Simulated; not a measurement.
# 1T-SnBr2 monolayer in a perpendicular field, part 3 of 4

Wanted: the out-of-plane response of the 1T-SnBr2 monolayer. A positive field points along +c.

Plane-wave DFT, PBE-D3(BJ), built-in PAW (the session's first sound run).

So far. Step 8 (Single point, field 0.35 V/Å): The dipole is 0.151 e·Å, and the gap 2.270 eV.

### Step 9. Response, atoms held

This step: plane-wave DFT, PBE-D3(BJ), built-in PAW; response to a field along the normal, atoms held.

The dipoles give the slope, and the difference of two potentials shows where the field is screened.

This step gave:

- equivalent conductor thickness p/(ε₀AE): 4.876 Å
- distance between the outer atoms: 3.397 Å

The dipole of the cell by applied field:

```
applied field (V/Å)  dipole of the cell (e·Å)
             -0.200                   -0.0863
             -0.100                   -0.0432
              0.000                    9.3e-7
              0.100                    0.0432
              0.200                    0.0863
              0.350                     0.151
```

Local field over the applied field, running mean. From the potentials at -0.1 and 0.1 V/Å; running mean over 2.5 Å. Local field over applied field against z:

```
z (Å)  local field over applied field
  4.5                           0.999
  5.0                           0.998
  5.5                           0.993
  6.0                           0.978
  6.5                           0.939
  7.0                           0.853
  7.5                           0.717
  8.0                           0.556
  8.5                           0.390
  9.0                           0.246
  9.5                           0.154
 10.0                           0.113
 10.5                          0.0946
 11.0                          0.0967
 11.5                           0.119
 12.0                           0.168
 12.5                           0.272
 13.0                           0.423
 13.5                           0.590
 14.0                           0.748
 14.5                           0.875
 15.0                           0.951
 15.5                           0.983
 16.0                           0.995
 16.5                           0.998
 17.0                           1.000
```

Electrons, planar mean, per unit field. Induced electron density against z:

```
z (Å)  induced electron density (e/Å³ per V/Å)
  4.5                                   2.3e-6
  5.0                                   8.1e-6
  5.5                                   2.8e-5
  6.0                                   9.3e-5
  6.5                                   2.9e-4
  7.0                                   8.1e-4
  7.5                                  0.00198
  8.0                                  0.00324
  8.5                                  0.00218
  9.0                                  0.00105
  9.5                                   5.7e-4
 10.0                                  -2.1e-4
 10.5                                  -3.1e-4
 11.0                                   4.1e-4
 11.5                                   6.9e-5
 12.0                                  -6.9e-4
 12.5                                 -0.00119
 13.0                                 -0.00255
 13.5                                 -0.00309
 14.0                                 -0.00168
 14.5                                  -6.6e-4
 15.0                                  -2.3e-4
 15.5                                  -7.3e-5
 16.0                                  -2.2e-5
 16.5                                  -6.2e-6
 17.0                                  -1.8e-6
```

The smaller of the gaps on the path and on the k-mesh, counted as 0 under 0.03 eV. The gap stays at 2.27 eV for applied field from -0.2 to 0.35 V/Å.

By hand: between -0.1 and 0.1 V/Å the dipole changes by 0.08631 e·Å, a slope of 0.4315 e·Å²/V. A perfect conductor of thickness t has p = ε₀AEt, so t = 180.95 × 0.4315 / 16.014 = 4.88 Å (e/ε₀ = 180.95 V·Å, A in Å²).

The induced dipole is that of a conductor 4.88 Å thick.

### Step 10. Relaxing in the field, field 0.1 V/Å

This step: plane-wave DFT, PBE-D3(BJ), built-in PAW.

Now the atoms may follow the field. A weak field makes forces of meV/Å to tens of meV/Å, so the force tolerance is set well below the usual one.

input.yaml

```yaml
crystal:
  lattice:
    - [4.3002096491, 0.0, 0.0]
    - [-2.1501048246, 3.7240907977, 0.0]
    - [0.0, 0.0, 21.3973415205]
  atoms:
    - { symbol: Br, position: [0.6666666667, 0.3333333333, 0.4206129996] }
    - { symbol: Sn, position: [0.0, 0.0, 0.5] }
    - { symbol: Br, position: [0.3333333333, 0.6666666667, 0.5793870004] }
kpoints:
  mp_grid: { grid: [12, 12, 1] }
hamiltonian:
  xc: pbe
  dispersion: d3bj
scf:
  occupations: { method: fermi_dirac, width: 0.02585 }
  convergence: { dr2_threshold: 1.0e-10 }
efield:
  axis: 3
  dipole_correction: true
  ramp_position: 0.97
  ramp_width: 0.06
  amplitude: 0.1
relax:
  f_tol: 0.001
  max_steps: 60
output:
  write_potential: true
  write_density: true
  volumetric_format: npy
```

The run is started by

```console
> dft run input.yaml --threads 4 --pin off --max-ram 6144MiB --backend cpu --events-out ev --progress --plain --runs-dir out
```

Numbers of over 12 decimals in the logs are rounded to 6 here.

Output:

```text
[...]
Crystal: 3 atoms, lattice volume = 342.665 Å³
Basis set: ecut = 420 eV, 6665 PW (Γ), exchange–correlation on 60×60×288 points (8 copies of the dense FFT grid, shifted against one another)
Bands: 18, of which v1, the nominal top of the filled ones, is band 14 counted from 1 (13 counted from 0)
Symmetry: 6 space group operations
k-points: 19 of 144 (time reversal used)
[...]
SCF iter   1: F=—  HF=-11593.752203 eV  |F-HF|=—  |Δ(HF+E_count)|=         —  Δρ=1.15e-2  dr2=1.23e0  ethr=3.10e-3  p=0.045 e·Å  D=2.38e-2 V/Å  ΔV_dip=-0.51 eV  dr2_dipole=5.45e-5  V_vac-E_F(+/−)=5.85/4.44 eV  ⟨swp⟩=7.8  Hψ=2187  notcnv=0
[...]
SCF iter  11: F=-11593.423349 eV  HF=-11593.423349 eV  |F-HF|=2.91e-11  |Δ(HF+E_count)|=  1.93e-10  Δρ=9.80e-8  dr2=4.35e-11  ethr=1.00e-12  p=0.043 e·Å  D=2.28e-2 V/Å  ΔV_dip=-0.49 eV  dr2_dipole=1.05e-12  V_vac-E_F(+/−)=6.00/4.56 eV  ⟨swp⟩=8.0  Hψ=1883  notcnv=0
SCF 1 converged in 11 iterations: F = -11593.423349 eV  dr2 = 4.35e-11
[...]
relax step   1: F+E_penalty+E_count = -11593.42334875 eV  Δ(F+E_penalty+E_count) = +0.000e0 eV  max|allowed force component| = 4.423e-2 eV/Å  Δτ_max = 0.0000 Å  (11 SCF iters, accepted)
[...]
SCF iter   8: F=-11593.423483 eV  HF=-11593.423483 eV  |F-HF|=4.18e-11  |Δ(HF+E_count)|=  1.06e-10  Δρ=1.02e-7  dr2=2.92e-11  ethr=1.00e-12  p=0.047 e·Å  D=2.46e-2 V/Å  ΔV_dip=-0.53 eV  dr2_dipole=1.25e-13  V_vac-E_F(+/−)=5.98/4.58 eV  ⟨swp⟩=8.0  Hψ=1964  notcnv=0
SCF 2 converged in 8 iterations: F = -11593.423483 eV  dr2 = 2.92e-11
relax step   2: F+E_penalty+E_count = -11593.42348306 eV  Δ(F+E_penalty+E_count) = -1.343e-4 eV  max|allowed force component| = 9.829e-3 eV/Å  Δτ_max = 0.0052 Å  (8 SCF iters, accepted)
SCF iter   1: F=—  HF=-11593.423559 eV  |F-HF|=—  |Δ(HF+E_count)|=         —  Δρ=9.77e-5  dr2=4.25e-4  ethr=1.52e-5  p=0.047 e·Å  D=2.46e-2 V/Å  ΔV_dip=-0.53 eV  dr2_dipole=1.05e-4  V_vac-E_F(+/−)=5.98/4.58 eV  ⟨swp⟩=2.8  Hψ=827  notcnv=0
[...]
SCF iter   8: F=-11593.423408 eV  HF=-11593.423408 eV  |F-HF|=1.46e-11  |Δ(HF+E_count)|=  1.33e-10  Δρ=5.10e-8  dr2=8.00e-12  ethr=1.00e-12  p=0.044 e·Å  D=2.31e-2 V/Å  ΔV_dip=-0.50 eV  dr2_dipole=2.76e-13  V_vac-E_F(+/−)=5.99/4.56 eV  ⟨swp⟩=7.3  Hψ=1758  notcnv=0
SCF 3 converged in 8 iterations: F = -11593.423408 eV  dr2 = 8.00e-12
relax step   3: F+E_penalty+E_count = -11593.42340805 eV  Δ(F+E_penalty+E_count) = +7.501e-5 eV  max|allowed force component| = 3.355e-2 eV/Å  Δτ_max = 0.0042 Å  (8 SCF iters, rejected (line search))
SCF iter   1: F=—  HF=-11593.423610 eV  |F-HF|=—  |Δ(HF+E_count)|=         —  Δρ=7.57e-5  dr2=2.54e-4  ethr=9.23e-6  p=0.044 e·Å  D=2.31e-2 V/Å  ΔV_dip=-0.50 eV  dr2_dipole=6.29e-5  V_vac-E_F(+/−)=5.99/4.56 eV  ⟨swp⟩=2.8  Hψ=828  notcnv=0
[...]
SCF iter   8: F=-11593.423490 eV  HF=-11593.423490 eV  |F-HF|=9.09e-12  |Δ(HF+E_count)|=  8.19e-11  Δρ=3.92e-8  dr2=4.47e-12  ethr=1.00e-12  p=0.046 e·Å  D=2.43e-2 V/Å  ΔV_dip=-0.52 eV  dr2_dipole=8.03e-14  V_vac-E_F(+/−)=5.98/4.57 eV  ⟨swp⟩=7.0  Hψ=1751  notcnv=0
SCF 4 converged in 8 iterations: F = -11593.423490 eV  dr2 = 4.47e-12
relax step   4: F+E_penalty+E_count = -11593.42349006 eV  Δ(F+E_penalty+E_count) = -7.001e-6 eV  max|allowed force component| = 7.769e-5 eV/Å  Δτ_max = 0.0009 Å  (8 SCF iters, accepted)
[...]
the band table was solved once a step of the walk had ended and its energy, with any forces and stress, was formed, with the checks that follow a solve (2252 applications of the Hamiltonian). They found nothing against the state; the energy, forces and stress were not computed again (output.eigenvalues in the input reference)
[...]
SCF converged after 8 iterations
Free energy (F): -11593.423490 eV
[...]
Internal energy: -11593.423490 eV  (E = F + TS)
E sigma→0 (E₀):  -11593.423490 eV
Fermi energy:    -2.349214 eV
Dipole field:    D = 0.024277 V/Å  (p = 0.045973 e·Å, saw-weighted, corrected)
Work function:   not extracted (applied field tilts the vacuum); planar V_es + V_field profile in the machine report
[...]
--- Forces (eV/Å), atoms counted from 1 ---
  atom   1  Br     0.00000000     0.00000000     0.00006961
  atom   2  Sn     0.00000000     0.00000000     0.00000744
  atom   3  Br    -0.00000000    -0.00000000    -0.00007802
  max |Σ_I F_I| component: 9.65e-7 eV/Å
--- Band table (eV; the first three rows and the last of 19) ---
  k-point 0: bands = [... 10 lower, -5.0782, -4.9466, -4.9466, -3.9630, -1.2532, 0.2375, 0.2375, 2.2364]
  k-point 1: bands = [... 10 lower, -5.1600, -5.0564, -4.9070, -3.8095, -1.0436, 0.1241, 0.2965, 2.3310]
  k-point 2: bands = [... 10 lower, -5.3606, -5.1199, -4.8902, -3.6122, -0.6575, 0.0632, 0.4416, 2.5430]
  k-point 18: bands = [... 10 lower, -6.2823, -5.1330, -5.1232, -3.5239, 0.4184, 0.4233, 1.1091, 4.2251]
--- Relaxed structure (4 steps of the walk, 3 accepted, 0 SCFs on fresh bases) ---
  F+E_penalty+E_count = -11593.42349006 eV   max|allowed force component| = 7.769e-5 eV/Å
  atoms:
    - { symbol: Br, position: [0.666667, 0.333333, 0.420521] }
    - { symbol: Sn, position: [0, 0, 0.500199] }
    - { symbol: Br, position: [0.333333, 0.666667, 0.579280] }
```

The job ended after 7.4 s (4 threads of Intel Xeon Platinum 8488C (Sapphire Rapids), shared host; peak memory 0.64 GiB).

Hardly anything moved in the relaxation; the energy changed by under 0.2 meV an atom.

This step gave:

```
gap on the k-mesh       : 2.271 eV
dipole along the normal : 0.04597 e·Å
```

The relaxation took 4 steps and lowered the energy by 1.4e-4 eV; the largest force on the free atoms ends at 7.8e-5 eV/Å.

The dipole is 0.0460 e·Å, and the gap on the mesh 2.271 eV.

### Step 11. Relaxing in the field, field -0.1 V/Å

The opposite sign, again from the field-free geometry; the difference of the two cancels what relaxes without a field.

Edit input.yaml of step 10 so:

```diff
@@ -22,3 +22,3 @@
   ramp_width: 0.06
-  amplitude: 0.1
+  amplitude: -0.1
 relax:
```

Output:

```text
[...]
Crystal: 3 atoms, lattice volume = 342.665 Å³
Basis set: ecut = 420 eV, 6665 PW (Γ), exchange–correlation on 60×60×288 points (8 copies of the dense FFT grid, shifted against one another)
Bands: 18, of which v1, the nominal top of the filled ones, is band 14 counted from 1 (13 counted from 0)
Symmetry: 6 space group operations
k-points: 19 of 144 (time reversal used)
[...]
k-point 18: bands = [... 10 lower, -6.2823, -5.1330, -5.1232, -3.5239, 0.4184, 0.4234, 1.1091, 4.2251]
--- Relaxed structure (3 steps of the walk, 3 accepted, 0 SCFs on fresh bases) ---
  F+E_penalty+E_count = -11593.42349006 eV   max|allowed force component| = 3.501e-5 eV/Å
  atoms:
    - { symbol: Br, position: [0.666667, 0.333333, 0.420720] }
    - { symbol: Sn, position: [0, 0, 0.499801] }
    - { symbol: Br, position: [0.333333, 0.666667, 0.579479] }
[key lines of the parts left out:]
SCF converged after 7 iterations
Free energy (F): -11593.423490 eV
Fermi energy:    -2.349205 eV
Dipole field:    D = -0.024277 V/Å  (p = -0.045973 e·Å, saw-weighted, corrected)
```

It took 5.8 s on 4 threads; peak memory 0.63 GiB; 21 s of CPU time.

Hardly anything moved in the relaxation; the energy changed by under 0.2 meV an atom.

This step gave:

```yaml
dipole_along_the_normal: -0.04597 e·Å
```

The relaxation took 3 steps and lowered the energy by 1.4e-4 eV; the largest force on the free atoms ends at 3.5e-5 eV/Å.

The dipole is -0.0460 e·Å, and the gap on the mesh 2.271 eV.

### Step 12. Response, atoms relaxed

This step: plane-wave DFT, PBE-D3(BJ), built-in PAW; response to a field along the normal, atoms relaxed.

The same analysis on the two relaxed runs holds the ionic part too; their mesh is coarser, so small differences from the held value can come from that.

Numbers from this step:

```
equivalent conductor thickness p/(ε₀AE) : 5.195 Å
```

Table of dipole of the cell by applied field:

```
applied field (V/Å)  dipole of the cell (e·Å)
            -0.1000                   -0.0460
             0.1000                    0.0460
```

Local field over the applied field, running mean. From the potentials at -0.1 and 0.1 V/Å; running mean over 2.5 Å. Table of local field over applied field by z:

```
z (Å)  local field over applied field
  4.5                           0.999
  5.0                           0.998
  5.5                           0.993
  6.0                           0.975
  6.5                           0.924
  7.0                           0.764
  7.5                           0.667
  8.0                           0.666
  8.5                           0.595
  9.0                           0.213
  9.5                           0.194
 10.0                          0.0322
 10.5                          -0.349
 11.0                          -0.312
 11.5                           0.116
 12.0                           0.157
 12.5                           0.284
 13.0                           0.632
 13.5                           0.666
 14.0                           0.671
 14.5                           0.809
 15.0                           0.940
 15.5                           0.981
 16.0                           0.994
 16.5                           0.998
 17.0                           1.000
```

Electrons, planar mean, per unit field. Table of induced electron density by z:

```
z (Å)  induced electron density (e/Å³ per V/Å)
  4.5                                   2.3e-6
  5.0                                   8.3e-6
  5.5                                   2.9e-5
  6.0                                   1.0e-4
  6.5                                   3.2e-4
  7.0                                  0.00100
  7.5                                  0.00302
  8.0                                  0.00772
  8.5                                  0.00621
  9.0                                   1.8e-4
  9.5                                 -0.00835
 10.0                                  -0.0295
 10.5                                  -0.0433
 11.0                                   0.0548
 11.5                                   0.0229
 12.0                                  0.00544
 12.5                                  -7.3e-4
 13.0                                 -0.00789
 13.5                                 -0.00653
 14.0                                 -0.00241
 14.5                                  -8.0e-4
 15.0                                  -2.5e-4
 15.5                                  -7.7e-5
 16.0                                  -2.3e-5
 16.5                                  -6.3e-6
 17.0                                  -1.8e-6
```

The induced dipole is that of a conductor 5.19 Å thick.

### Step 13. With spin-orbit coupling, k-mesh 12×12×1

This step: plane-wave DFT, PBE, fully relativistic PAW with spin-orbit coupling.

Heavy atoms split their bands by spin-orbit coupling, so this run uses fully relativistic files and two-component states.

input.yaml, the sections that differ from step 11:

```yaml
kpoints:
  mp_grid: { grid: [12, 12, 1] }
  band_path: { path: [[0, 0, 0], [0.12, 0, 0]], npoints: 24 }
hamiltonian:
  xc: pbe
  pseudopotentials: { kind: paw_fr }
magnetization:
  noncollinear: true
  spin_orbit: true
scf:
  occupations: { method: fermi_dirac, width: 0.02585 }
  convergence: { dr2_threshold: 1.0e-09 }
efield:
  axis: 3
  dipole_correction: true
  ramp_position: 0.97
  ramp_width: 0.06
  amplitude: 0
# crystal, output: as in step 11
# relax: removed
```

Output:

```text
[...]
non-collinear run that drives no moment, with spin-orbit: no starting moment large enough to seed its density (crystal.atoms[].spin), no starting occupations that ask for one, no magnetisation constraint and no magnetic field, so the semilocal B_xc is pinned to zero
Crystal: 3 atoms, lattice volume = 342.665 Å³
Basis set: ecut = 420 eV, 6665 PW (Γ)
Bands: 36, of which v1, the nominal top of the filled ones, is band 28 counted from 1 (27 counted from 0)
Symmetry: 6 space group operations + 6 with time reversal
k-points: 19 of 144 (time reversal used)
Projection manifold: j_resolved (fully-relativistic pseudo-atomic orbitals)
[...]
SCF iter   1: F=—  HF=-11596.074015 eV  |F-HF|=—  |Δ(HF+E_count)|=         —  Δρ=1.15e-2  dr2=1.23e0  dr2_m=0.00e0 (ungated)  ethr=3.10e-3  |M|=0.00e0 ∫|m|=0.00e0 μB  |m|>n=0.0e0 m-floor=0.0e0 τ_xc=0.0e0  β_m=0.30  p=0.000 e·Å  D=2.52e-14 V/Å  ΔV_dip=-0.00 eV  dr2_dipole=6.39e-9  V_vac-E_F(+/−)=5.19/5.19 eV  ⟨swp⟩=12.2  Hψ=4272  notcnv=0
[...]
spin=Noncollinear: Resta preconditioning applied to the charge; magnetization (m_x, m_y, m_z) channels mix plain (no charge-response kernel on spin).
SCF iter   2: F=—  HF=-11595.781778 eV  |F-HF|=—  |Δ(HF+E_count)|=   2.92e-1  Δρ=5.90e-3  dr2=2.36e-1  dr2_m=0.00e0 (ungated)  ethr=3.10e-3  |M|=0.00e0 ∫|m|=0.00e0 μB  |m|>n=0.0e0 m-floor=0.0e0 τ_xc=0.0e0  β_m=0.41  p=0.000 e·Å  D=1.53e-5 V/Å  ΔV_dip=-0.00 eV  dr2_dipole=1.61e-9  V_vac-E_F(+/−)=5.37/5.37 eV  ⟨swp⟩=3.1  Hψ=1071  notcnv=0  defer=30
[...]
SCF iter  11: F=-11595.749855 eV  HF=-11595.749855 eV  |F-HF|=1.06e-10  |Δ(HF+E_count)|=  2.26e-10  Δρ=1.32e-7  dr2=1.17e-10  dr2_m=0.00e0 (ungated)  ethr=1.44e-12  |M|=0.00e0 ∫|m|=0.00e0 μB  |m|>n=0.0e0 m-floor=0.0e0 τ_xc=0.0e0  p=-0.000 e·Å  D=-2.54e-7 V/Å  ΔV_dip=0.00 eV  dr2_dipole=9.84e-12  V_vac-E_F(+/−)=5.32/5.32 eV  ⟨swp⟩=1.0  Hψ=1938  notcnv=0
SCF 1 converged in 11 iterations: F = -11595.749855 eV  dr2 = 1.17e-10
[...]
SCF converged after 11 iterations
Magnetization: |M| = 0.0000 μB,  M = (+0.0000, +0.0000, +0.0000) μB
Absolute magnetization: 0.0000 μB (∫|m|)
  site 0: m = (+0.0000, +0.0000, +0.0000) μB, |m| = 0.0000 μB  (R = 1.24 Å)
  site 1: m = (+0.0000, +0.0000, +0.0000) μB, |m| = 0.0000 μB  (R = 1.24 Å)
  site 2: m = (+0.0000, +0.0000, +0.0000) μB, |m| = 0.0000 μB  (R = 1.24 Å)
Free energy (F): -11595.749855 eV
[...]
Internal energy: -11595.749855 eV  (E = F + TS)
E sigma→0 (E₀):  -11595.749855 eV
Fermi energy:    -2.364127 eV
Dipole field:    D = 0.000003 V/Å  (p = 0.000006 e·Å, saw-weighted, corrected)
Work function:   Φ+ = 5.3162 eV   Φ− = 5.3162 eV
[...]
--- Band table (eV; the first three rows and the last of 19) ---
  k-point 0: bands = [... 24 lower, -4.7852, -4.7852, -3.9271, -3.9271, -1.3003, -1.3003, 0.0481, 0.0481, ... 4 higher]
  k-point 1: bands = [... 24 lower, -4.8284, -4.8284, -3.7798, -3.7798, -1.0957, -1.0957, 0.0254, 0.0254, ... 4 higher]
  k-point 2: bands = [... 24 lower, -4.8261, -4.8261, -3.5888, -3.5888, -0.7238, -0.7238, 0.0481, 0.0481, ... 4 higher]
  k-point 18: bands = [... 24 lower, -5.0713, -5.0713, -3.5099, -3.5099, 0.2772, 0.2772, 0.5239, 0.5239, ... 4 higher]
```

Run time: 22 s. Hardware: 4 threads; peak memory 1.5 GiB; 86 s of CPU time.

Numbers from this step:

- gap on the k-mesh: 2.209 eV
- dipole along the normal: 5.62e-6 e·Å
- gap along the path: 2.381 eV
- smallest direct gap along the path: 2.627 eV
- ionisation energy, upper face: 6.461 eV
- electron affinity, upper face: 4.252 eV
- gap, the smaller of path and mesh: 2.209 eV

The electronic bands at the labelled points (eV, zero at the Fermi level of the run, which the smearing sets inside the gap):

```
  point  band 25  band 26  band 27  band 28  band 29  band 30  band 31  band 32
      Γ    -2.42    -2.42    -1.56    -1.56     1.06     1.06     2.41     2.41
halfway    -2.45    -2.45    -1.48    -1.48     1.18     1.18     2.40     2.40
    end    -2.46    -2.46    -1.32    -1.32     1.44     1.44     2.37     2.37
```

The gap is 2.21 eV, with the valence edge 6.46 eV and the conduction edge 4.25 eV under the upper vacuum level.

### Step 14. With spin-orbit coupling, k-mesh 12×12×1, field 0.3 V/Å

The same in a field along the normal.

Edit input.yaml of step 13 so:

```diff
@@ -26,3 +26,3 @@
   ramp_width: 0.06
-  amplitude: 0
+  amplitude: 0.3
 output:
```

Output:

```text
[...]
Crystal: 3 atoms, lattice volume = 342.665 Å³
Basis set: ecut = 420 eV, 6665 PW (Γ)
Bands: 36, of which v1, the nominal top of the filled ones, is band 28 counted from 1 (27 counted from 0)
Symmetry: 6 space group operations + 6 with time reversal
k-points: 19 of 144 (time reversal used)
[...]
k-point 1: bands = [... 24 lower, -4.8299, -4.8135, -3.7886, -3.7738, -1.1037, -1.0959, 0.0133, 0.0282, ... 4 higher]
  k-point 2: bands = [... 24 lower, -4.8300, -4.8203, -3.5981, -3.5839, -0.7343, -0.7226, 0.0317, 0.0529, ... 4 higher]
  k-point 18: bands = [... 24 lower, -5.0916, -5.0551, -3.5163, -3.5098, 0.2711, 0.2751, 0.5151, 0.5241, ... 4 higher]
[key lines of the parts left out:]
SCF converged after 11 iterations
Magnetization: |M| = 0.0000 μB,  M = (+0.0000, +0.0000, +0.0000) μB
Free energy (F): -11595.769300 eV
Fermi energy:    -2.367320 eV
Dipole field:    D = 0.068467 V/Å  (p = 0.129655 e·Å, saw-weighted, corrected)
```

The job ended after 21 s (4 threads; peak memory 1.6 GiB).

This step gave:

```yaml
gap_on_the_k_mesh: 2.202 eV
dipole_along_the_normal: 0.1297 e·Å
gap_along_the_path: 2.371 eV
smallest_direct_gap_along_the_path: 2.621 eV
gap_the_smaller_of_path_and_mesh: 2.202 eV
```

The dipole is 0.130 e·Å, and the gap 2.202 eV.

(Part 3 of 4 ends here.)

[Logs are printed without paths, hosts, clocks, repeated set-up lines and the standing remarks that a program may print on its own settings, such as how far it seeks lower states.]

[Hosts, paths, dates, database ids (printed as entryN), source tags and the programs' standing remarks are cut or masked in the printed files.]

[Maps of the electrostatic potential energy from the program leave out the sawtooth potential of an applied field or a dipole correction, so their vacuum need not be flat; planar profiles and work functions include it.]
